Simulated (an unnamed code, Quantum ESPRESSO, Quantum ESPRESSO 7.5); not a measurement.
# Charging Mo2CCl2 MXene, 1 layer

Wanted: the capacitance of Mo2CCl2 MXene, 1 layer by the effective screening medium.

Calculated with Quantum ESPRESSO 7.5; plane-wave DFT, PBE, GBRV ultrasoft pseudopotentials (geometry by the unnamed code with PAW datasets; geometry under PBE).

## Step 1: Starting point

The cell holds 5 atoms: 2 Cl, 2 Mo and 1 C. Cell: a = 3.025 Å, b = 3.025 Å, c = 21.697 Å, α = 90.0°, β = 90.0°, γ = 120.0°. It derives from Mo2CCl2. Vacuum lies along c.

Coordinates:

```cif
data_structure
_symmetry_space_group_name_H-M 'P 1'
_symmetry_Int_Tables_number 1
_cell_length_a 3.0247
_cell_length_b 3.0247
_cell_length_c 21.6970
_cell_angle_alpha 90.000
_cell_angle_beta 90.000
_cell_angle_gamma 120.000
_cell_volume 171.91
loop_
_atom_site_label
_atom_site_type_symbol
_atom_site_fract_x
_atom_site_fract_y
_atom_site_fract_z
_atom_site_occupancy
Cl1 Cl 0.33333 0.66667 0.36871 1
Mo2 Mo 0.66667 0.33333 0.44499 1
C3 C 0.00000 0.00000 0.50000 1
Mo4 Mo 0.33333 0.66667 0.55501 1
Cl5 Cl 0.66667 0.33333 0.63129 1
```

This run has no spin polarisation, although Mo can carry a moment. A spin-polarised state was not tried and may lie lower.

## Step 2: Relaxation with the unnamed code

A relaxation in the unnamed code fixes the structure of this slab for the runs on it.

input.yaml

```yaml
crystal:
  lattice:
    - [3.024736, 0.0, 0.0]
    - [-1.512368, 2.6194982157, 0.0]
    - [0.0, 0.0, 21.6970420764]
  atoms:
    - { symbol: Cl, position: [0.3333333333, 0.6666666667, 0.3687138538] }
    - { symbol: Mo, position: [0.6666666667, 0.3333333333, 0.4449934127] }
    - { symbol: C, position: [0.0, 0.0, 0.5] }
    - { symbol: Mo, position: [0.3333333333, 0.6666666667, 0.5550065873] }
    - { symbol: Cl, position: [0.6666666667, 0.3333333333, 0.6312861462] }
kpoints:
  mp_grid: { grid: [12, 12, 1] }
hamiltonian:
  xc: pbe
scf:
  occupations: { method: fermi_dirac, width: 0.05 }
  convergence: { dr2_threshold: 1.0e-08 }
efield:
  axis: 3
  dipole_correction: true
  ramp_position: 0.97
  ramp_width: 0.04
relax:
  f_tol: 0.01
  cell: { fix: [c, alpha, beta] }
output:
  write_potential: true
  write_density: true
  volumetric_format: npy
```

Command:

```
$ dft run input.yaml --threads 4 --pin off --max-ram 8192MiB --backend cpu --events-out ev --progress --plain --runs-dir out
```

Numbers of over 12 decimals in the logs are rounded to 6 here.

The log of the run:

```text
Warning: relax.cell: scf.convergence.dr2_threshold = 1e-8 eV is looser than the 5e-10 eV advised for a relaxation that steers and ends on the stress (1e-10 eV for each atom of the cell: 5). What an SCF threshold leaves in a stress goes as its square root, and in the free energy as the threshold itself, and one threshold admits the most on a small cell: [figures from the program's tests cut] Set scf.convergence.dr2_threshold to 5e-10 eV or tighter. The threshold is an SCF's pass mark: one that does not reach it within its budget of iterations ends unconverged, or closes short of it on a stop that the run arms, and scf.convergence.dr2_threshold's page says what that costs each kind of run
Engine: dft, x86_64-unknown-linux-gnu
Pseudopotentials: kind: paw
Pseudopotential: Cl, paw, valence charge 7, recommended cutoff 420 eV (normal), Cl.paw
Pseudopotential: Mo, paw, valence charge 14, recommended cutoff 420 eV (normal), Mo.paw
Pseudopotential: C, paw, valence charge 4, recommended cutoff 420 eV (normal), C.paw
Functional definition: PBE
  parameter kappa = 0.804
  parameter beta = 0.066725
  exchange = pbe_x(kappa = kappa, mu = beta*pi^2/3)
  correlation = pbe_c(beta = beta)
Crystal: 5 atoms, lattice volume = 171.912 Å³
Basis set: ecut = 420 eV, 3313 PW (Γ), exchange–correlation on 48×48×300 points (8 copies of the dense FFT grid, shifted against one another)
Bands: 28, of which v1, the nominal top of the filled ones, is band 23 counted from 1 (22 counted from 0)
Symmetry: 6 space group operations
k-points: 19 of 144 (time reversal used)
Non-local potential: Cl, projectors of the file, l = 0: 2, l = 1: 2, l = 2: 2
Non-local potential: Mo, projectors of the file, l = 0: 3, l = 1: 2, l = 2: 2, l = 3: 1
Non-local potential: C, projectors of the file, l = 0: 2, l = 1: 2, l = 2: 1
PAW form: soft (Blöchl's): semilocal exchange-correlation on the pseudo side does not see the compensation charge
PAW one-centre angular grid: Cl, 110 points (default); XC on 64 Gauss nodes
PAW one-centre angular grid: Mo, 590 points (default); XC on 64 Gauss nodes
PAW one-centre angular grid: C, 110 points (default); XC on 64 Gauss nodes
Initial density: superposition of atomic densities (neutral atoms: chi_scale 0, normalization atom), corrected by the library's trained network
Initial wavefunctions: pseudopotential atomic-orbital guess
Functional: x = pbe(κ = 0.804, μ = 0.219515), c = pbe(β = 0.066725)
SCF iter   1: F=—  HF=-12322.379020 eV  |F-HF|=—  |Δ(HF+E_count)|=         —  Δρ=8.98e-3  dr2=5.74e-1  ethr=1.77e-3  p=0.000 e·Å  D=4.39e-4 V/Å  ΔV_dip=-0.01 eV  dr2_dipole=8.79e-6  V_vac-E_F(+/−)=4.79/4.80 eV  ⟨swp⟩=9.7  Hψ=3282  notcnv=0
efield: sawtooth ramp at fractional position 0.9700 (set: `efield.ramp_position`, or a place that a band, a saddle search or an elastic batch's reference lends), width 0.0400; the density the first Hamiltonian is built on has a dipole p = 0.000 e·Å; the dipole correction subtracts the counter field D = 4.39e-4 V/Å, which shifts the + side's vacuum level by -0.01 eV against the − side's; the planar-averaged density in the ramp window peaks in size at 3.4e-5 e/Å³
preconditioner: auto → LDOS  [metal: Δε(μ)=0.058 eV  Ē_g=8.645 eV  σ=0.050 eV  W_gap=0.28  n_scr=14 (ndim 8)  ℏωp=15.5 eV  f_vac=0.593  D(μ)=3.66/eV (n_scr^D=12)  β→1.0]
SCF iter   2: F=—  HF=-12322.313423 eV  |F-HF|=—  |Δ(HF+E_count)|=   6.56e-2  Δρ=2.76e-3  dr2=3.49e-2  ethr=1.25e-3  p=0.000 e·Å  D=2.25e-4 V/Å  ΔV_dip=-0.00 eV  dr2_dipole=1.61e-5  V_vac-E_F(+/−)=3.83/3.84 eV  ⟨swp⟩=2.0  Hψ=800  notcnv=0
SCF iter   3: F=—  HF=-12322.311832 eV  |F-HF|=—  |Δ(HF+E_count)|=   1.59e-3  Δρ=1.95e-3  dr2=1.22e-2  ethr=7.60e-5  p=0.000 e·Å  D=3.12e-5 V/Å  ΔV_dip=-0.00 eV  dr2_dipole=5.47e-7  V_vac-E_F(+/−)=3.84/3.84 eV  ⟨swp⟩=2.9  Hψ=1131  notcnv=0
SCF iter   4: F=—  HF=-12322.309256 eV  |F-HF|=—  |Δ(HF+E_count)|=   2.58e-3  Δρ=5.61e-4  dr2=7.75e-4  ethr=2.66e-5  p=0.000 e·Å  D=2.19e-5 V/Å  ΔV_dip=-0.00 eV  dr2_dipole=8.71e-8  V_vac-E_F(+/−)=3.76/3.76 eV  ⟨swp⟩=2.9  Hψ=1151  notcnv=0
SCF iter   5: F=—  HF=-12322.309068 eV  |F-HF|=—  |Δ(HF+E_count)|=   1.88e-4  Δρ=1.35e-4  dr2=5.05e-5  ethr=1.69e-6  p=0.000 e·Å  D=3.68e-6 V/Å  ΔV_dip=-0.00 eV  dr2_dipole=4.02e-9  V_vac-E_F(+/−)=3.78/3.78 eV  ⟨swp⟩=2.9  Hψ=1135  notcnv=0
SCF iter   6: F=—  HF=-12322.309069 eV  |F-HF|=—  |Δ(HF+E_count)|=   1.23e-6  Δρ=3.98e-5  dr2=4.85e-6  ethr=1.10e-7  p=-0.000 e·Å  D=-3.60e-7 V/Å  ΔV_dip=0.00 eV  dr2_dipole=6.66e-9  V_vac-E_F(+/−)=3.78/3.78 eV  ⟨swp⟩=2.7  Hψ=913  notcnv=0
SCF iter   7: F=—  HF=-12322.309119 eV  |F-HF|=—  |Δ(HF+E_count)|=   4.97e-5  Δρ=7.10e-6  dr2=9.45e-8  ethr=1.05e-8  p=0.000 e·Å  D=6.11e-7 V/Å  ΔV_dip=-0.00 eV  dr2_dipole=8.90e-10  V_vac-E_F(+/−)=3.78/3.78 eV  ⟨swp⟩=2.2  Hψ=859  notcnv=0
SCF iter   8: F=-12322.309119 eV  HF=-12322.309119 eV  |F-HF|=1.55e-8  |Δ(HF+E_count)|=   1.04e-7  Δρ=1.79e-6  dr2=6.79e-9  ethr=2.17e-11  p=0.000 e·Å  D=5.41e-7 V/Å  ΔV_dip=-0.00 eV  dr2_dipole=9.03e-11  V_vac-E_F(+/−)=3.78/3.78 eV  ⟨swp⟩=11.6  Hψ=4596  notcnv=0
SCF 1 converged in 8 iterations: F = -12322.309119 eV  dr2 = 6.79e-9
  greatest PAW one-centre occupation: 0.998 electrons in one spin orbital (limit 2), on the Mo atom at site 3 (counted from 0), in its partial waves of l = 0
relax step   1: F+E_penalty+E_count = -12322.30911907 eV  Δ(F+E_penalty+E_count) = +0.000e0 eV  max|allowed force component| = 2.548e0 eV/Å  Δτ_max = 0.0000 Å  P = +9.539 GPa  Ω = 171.912 Å³  fix = [c, alpha, beta]  reactions: c +10.990 GPa  (8 SCF iters, accepted)
Crystal: 5 atoms, lattice volume = 183.496 Å³
Basis set: ecut = 420 eV, 3553 PW (Γ), exchange–correlation on 48×48×300 points (8 copies of the dense FFT grid, shifted against one another)
Initial density: handed on by an earlier stage of this run
Initial wavefunctions: those handed on with the density
iter 1 solved again at ethr=2.41e-3 eV; its pass at ethr=3.10e-3 eV (dr2=1.11e0 eV) is discarded
SCF iter   1: F=—  HF=-12323.192767 eV  |F-HF|=—  |Δ(HF+E_count)|=         —  Δρ=1.40e-2  dr2=1.13e0  ethr=2.41e-3  p=0.000 e·Å  D=4.72e-7 V/Å  ΔV_dip=-0.00 eV  dr2_dipole=3.11e-9  V_vac-E_F(+/−)=3.68/3.68 eV  ⟨swp⟩=1.3  Hψ=3519  notcnv=0
[...]
relax step   6: F+E_penalty+E_count = -12324.06726194 eV  Δ(F+E_penalty+E_count) = -3.534e-2 eV  max|allowed force component| = 1.309e-1 eV/Å  Δτ_max = 0.0637 Å  P = -0.189 GPa  Ω = 210.835 Å³  energy of the carried Pulay correction = -8.728e-3 eV  fix = [c, alpha, beta]  reactions: c -0.514 GPa  (8 SCF iters, accepted)
relax step   7: F+E_penalty+E_count = -12324.06977461 eV  Δ(F+E_penalty+E_count) = -2.513e-3 eV  max|allowed force component| = 1.551e-2 eV/Å  Δτ_max = 0.0233 Å  P = -0.062 GPa  Ω = 211.582 Å³  energy of the carried Pulay correction = -8.878e-3 eV  fix = [c, alpha, beta]  reactions: c -0.064 GPa  (7 SCF iters, accepted)
relax step   8: F+E_penalty+E_count = -12324.06986297 eV  Δ(F+E_penalty+E_count) = -8.836e-5 eV  max|allowed force component| = 4.202e-3 eV/Å  Δτ_max = 0.0015 Å  P = -0.013 GPa  Ω = 211.357 Å³  energy of the carried Pulay correction = -8.833e-3 eV  fix = [c, alpha, beta]  reactions: c -0.056 GPa  (5 SCF iters, accepted)
relax step   9: F+E_penalty+E_count = -12324.09685456 eV  Δ(F+E_penalty+E_count) = -2.699e-2 eV  max|allowed force component| = 1.222e-3 eV/Å  Δτ_max = 0.0000 Å  P = +0.137 GPa  Ω = 211.357 Å³  fix = [c, alpha, beta]  reactions: c -0.006 GPa  stress off target by 2.08e-1 GPa on what of the cell is left free  SCF on the basis re-selected at this cell (its energy is not comparable with the rows above)  (6 SCF iters)
relax step  10: F+E_penalty+E_count = -12324.09720378 eV  Δ(F+E_penalty+E_count) = -3.492e-4 eV  max|allowed force component| = 8.007e-3 eV/Å  Δτ_max = 0.0039 Å  P = +0.010 GPa  Ω = 212.080 Å³  energy of the carried Pulay correction = -1.424e-4 eV  fix = [c, alpha, beta]  reactions: c +0.007 GPa  (6 SCF iters, accepted)
iter 1 solved again at ethr=5.86e-8 eV; its pass at ethr=3.10e-3 eV (dr2=2.70e-5 eV) is discarded
SCF iter   1: F=—  HF=-12324.097209 eV  |F-HF|=—  |Δ(HF+E_count)|=         —  Δρ=2.88e-5  dr2=5.56e-8  ethr=5.86e-8  p=-0.000 e·Å  D=-3.94e-7 V/Å  ΔV_dip=0.00 eV  dr2_dipole=5.35e-10  V_vac-E_F(+/−)=4.49/4.49 eV  ⟨swp⟩=4.2  Hψ=4852  notcnv=0
efield: sawtooth ramp at fractional position 0.9700 (set: `efield.ramp_position`, or a place that a band, a saddle search or an elastic batch's reference lends), width 0.0400; the density the first Hamiltonian is built on has a dipole p = -0.000 e·Å; the dipole correction subtracts the counter field D = -3.94e-7 V/Å, which shifts the + side's vacuum level by +0.00 eV against the − side's; the planar-averaged density in the ramp window peaks in size at 3.1e-6 e/Å³
preconditioner: auto → LDOS  [insulator: Δε(μ)=0.137 eV  Ē_g=8.022 eV  σ=0.050 eV  W_gap=0.59  n_scr=14 (ndim 8)  ℏωp=14.0 eV  f_vac=0.611  D(μ)=1.66/eV (n_scr^D=8)  ε∞_Penn≈4.0  β→1.0]
SCF iter   2: F=—  HF=-12324.097356 eV  |F-HF|=—  |Δ(HF+E_count)|=   1.47e-4  Δρ=2.48e-6  dr2=3.51e-8  ethr=1.21e-10  p=0.000 e·Å  D=7.39e-7 V/Å  ΔV_dip=-0.00 eV  dr2_dipole=3.25e-9  V_vac-E_F(+/−)=4.49/4.49 eV  ⟨swp⟩=4.1  Hψ=1404  notcnv=0
SCF iter   3: F=—  HF=-12324.097355 eV  |F-HF|=—  |Δ(HF+E_count)|=   1.07e-6  Δρ=2.06e-6  dr2=3.91e-8  ethr=7.64e-11  p=-0.000 e·Å  D=-1.11e-6 V/Å  ΔV_dip=0.00 eV  dr2_dipole=5.53e-9  V_vac-E_F(+/−)=4.49/4.49 eV  ⟨swp⟩=2.0  Hψ=786  notcnv=0
SCF iter   4: F=-12324.097356 eV  HF=-12324.097356 eV  |F-HF|=5.45e-8  |Δ(HF+E_count)|=   1.02e-6  Δρ=6.43e-7  dr2=1.45e-9  ethr=2.17e-11  p=-0.000 e·Å  D=-1.31e-7 V/Å  ΔV_dip=0.00 eV  dr2_dipole=7.53e-13  V_vac-E_F(+/−)=4.49/4.49 eV  ⟨swp⟩=9.9  Hψ=3934  notcnv=0
SCF 11 converged in 4 iterations: F = -12324.097356 eV  dr2 = 1.45e-9
relax step  11: F+E_penalty+E_count = -12324.09735622 eV  Δ(F+E_penalty+E_count) = -1.524e-4 eV  max|allowed force component| = 7.958e-3 eV/Å  Δτ_max = 0.0000 Å  P = +0.009 GPa  Ω = 212.080 Å³  fix = [c, alpha, beta]  reactions: c +0.007 GPa  stress off target by 1.06e-2 GPa on what of the cell is left free  SCF on the basis re-selected at this cell (its energy is not comparable with the rows above)  (4 SCF iters)
basis re-selected at this cell: Δ(F+E_penalty+E_count) = -1.524e-4 eV, ΔP = -0.000 GPa vs the last step (what re-selecting the basis moved, of the pressure what is left beyond the Pulay correction that the steps carried, after the strain that the cell walked since its last selection, with what the two solves' SCF thresholds leave and, on support functions, any second-order correction that the steps lacked; it is no m [...]
WARN: The input density's exchange-correlation potential varies sharply where the density is thin. Do not read a vacuum level from v_tot or v_xc, or from such a field of the output density. On a cell that repeats whose density bears no net charge and no dipole along the vacuum's axis use v_es (v_loc + v_h of the components); under efield.dipole_correction with no amplitude use v_es + v_field, which holds any external [...]
SCF converged after 4 iterations
Free energy (F): -12324.097356 eV
Harris-Foulkes:  -12324.097356 eV  (|F-HF|=5.45e-8)
Internal energy: -12324.082066 eV  (E = F + TS)
E sigma→0 (E₀):  -12324.089711 eV
Entropy (-TS):   -0.015290 eV (-3.058 meV/atom)
Fermi energy:    1.998845 eV
Dipole field:    D = 0.000001 V/Å  (p = 0.000001 e·Å, saw-weighted, corrected)
Work function:   Φ+ = 4.4895 eV   Φ− = 4.4895 eV
Levels:          The Fermi level and band energies are counted from a zero that moves with the ramp; work functions are not
--- Per-component energies (eV) ---
  E_band       = -783.961660
  E_kinetic    = 1294.987327
  E_local      = -39823.846393  (includes V_loc(G=0)·N_el)
  E_nonlocal   = 370.676969
  E_hartree    = 19211.822315
  E_xc         = -629.156462
  E_vxc        = -761.583466  (∫ρ·V_xc dr)
  E_paw        = -7820.112062  (= ΣΔE_a)
  E_vpaw       = -287.839008  (= ΣTr[D̂ρ^β])
  E_aug_tail   = 0.000279  (compensation charges beyond the density's cutoff)
  E_efield     = 0.000000  (sawtooth field / dipole correction)
  E_vefield    = -0.000010  (∫n·V_field dr)
  E_ewald      = 15071.545963
  E_smearing   = -0.015290  (= −TS)
  E_closure    = -0.000000  (closes the sum)
  Σ components = -12324.097356   (vs F -12324.097356, Δ=0.00e0)
--- Forces (eV/Å), atoms counted from 1 ---
  atom   1  Cl     0.00000000     0.00000000     0.00113551
  atom   2  Mo     0.00000000    -0.00000000    -0.00794611
  atom   3  C      0.00000000    -0.00000000    -0.00000521
  atom   4  Mo     0.00000000     0.00000000     0.00795750
  atom   5  Cl    -0.00000000    -0.00000000    -0.00114337
  max |Σ_I F_I| component: 1.70e-6 eV/Å
--- Stress (GPa, compression-positive) ---
        0.010638      -0.000000       0.000000
        0.000000       0.010638      -0.000000
        0.000000      -0.000000       0.006526
  P = ⅓ Tr σ = 0.0093 GPa (0.093 kbar)
--- Band table (eV; the first three rows and the last of 19) ---
  k-point 0: bands = [... 19 lower, -1.0991, -0.9923, -0.9923, 1.9265, 2.5382, 2.5382, 3.0262, 3.1445, ... 1 higher]
  k-point 1: bands = [... 19 lower, -1.4207, -0.8426, -0.6634, 1.8589, 2.3187, 2.5451, 3.1668, 3.2293, ... 1 higher]
  k-point 2: bands = [... 19 lower, -1.6786, -0.9570, -0.2875, 1.6427, 2.1049, 2.5589, 3.3005, 3.4446, ... 1 higher]
  k-point 18: bands = [... 19 lower, -1.9011, 0.2235, 0.3729, 0.3729, 2.9133, 2.9133, 3.4308, 4.9109, ... 1 higher]
--- Relaxed structure (9 steps of the walk, 8 accepted, 2 SCFs on fresh bases) ---
  F+E_penalty+E_count = -12324.09735622 eV   max|allowed force component| = 7.958e-3 eV/Å   (the final SCF, on the basis selected at the relaxed cell)
  cell:  # Å, volume = 212.0798 Å³
    - [3.359573, 0.0, 0]
    - [-1.679787, 2.909476, 0]
    - [0, 0, 21.6970420764]
  atoms:
    - { symbol: Cl, position: [0.333333, 0.666667, 0.375372] }
    - { symbol: Mo, position: [0.666667, 0.333333, 0.457139] }
    - { symbol: C, position: [0, 0, 0.500000] }
    - { symbol: Mo, position: [0.333333, 0.666667, 0.542861] }
    - { symbol: Cl, position: [0.666667, 0.333333, 0.624628] }
```

Elapsed: 20 s, on 4 threads of Intel Xeon 6975P-C (Granite Rapids), shared host; peak memory 0.61 GiB.

Relaxation path:

```tsv
step	energy less that of the first step (eV)	largest force component (eV/Å)	pressure (GPa)	volume (Å³)
1	0.0000	2.5475	9.54	171.91
2	-0.7154	1.7826	0.12	183.50
3	-1.1127	2.7847	-0.73	191.27
4	-1.7228	0.4446	-0.88	209.37
5	-1.6892	1.1375	-0.07	216.96
6	-1.7581	0.1309	-0.19	210.83
7	-1.7607	0.0155	-0.06	211.58
8	-1.7607	0.0042	-0.01	211.36
9*	-1.7877	0.0012	0.14	211.36
10	-1.7881	0.0080	0.01	212.08
11*	-1.7882	0.0080	0.01	212.08
```

Relaxation steps marked * repeat the geometry before them on a plane-wave basis chosen anew for their cell, so energy and pressure can jump there. Relaxation step 5 was tried and not accepted.

Forces are held to the 6 operations that the run works with; a distortion that breaks them can't arise in this run.

```tsv
cell as run	before	after	change
a (Å)	3.025	3.360	+11.1 %
b (Å)	3.025	3.360	+11.1 %
```

The atoms that moved most (Å, along periodic axes as changes of fractional coordinates times the final cell, across vacuum about the mean position):

```tsv
atom	dx	dy	dz	length
Mo4	0.000	0.000	-0.264	0.264
Mo2	0.000	0.000	0.264	0.264
Cl1	0.000	0.000	0.144	0.144
Cl5	0.000	0.000	-0.144	0.144
```

The relaxed structure:

```xyz
5
Lattice="3.3596 0.0000 0.0000 -1.6798 2.9095 0.0000 0.0000 0.0000 21.6970" Properties=species:S:1:pos:R:3
Cl    0.0000    1.9397    8.1445
Mo    1.6798    0.9698    9.9186
C     0.0000    0.0000   10.8485
Mo    0.0000    1.9397   11.7785
Cl    1.6798    0.9698   13.5526
```

This step gave:

- free energy: -12324.0974 eV
- energy at zero smearing: -12324.0897 eV
- smearing term TS: 0.01529 eV
- Fermi energy: 1.999 eV
- gap by band count: 0.1372 eV
- symmetry operations: 6
- work function of the upper face: 4.490 eV
- work function of the lower face: 4.490 eV
- dipole along the normal: 1.18e-6 e·Å

(Part 1 of 6 ends here.)

[Logs are printed without paths, hosts, clocks, repeated set-up lines and the standing remarks that a program may print on its own settings, such as how far it seeks lower states.]

[Hosts, paths, dates, database ids (printed as entryN), source tags and the programs' standing remarks are cut or masked in the printed files.]

[Maps of the electrostatic potential energy from the unnamed code leave out the sawtooth potential of an applied field or a dipole correction, so their vacuum need not be flat; planar profiles and work functions include it.]
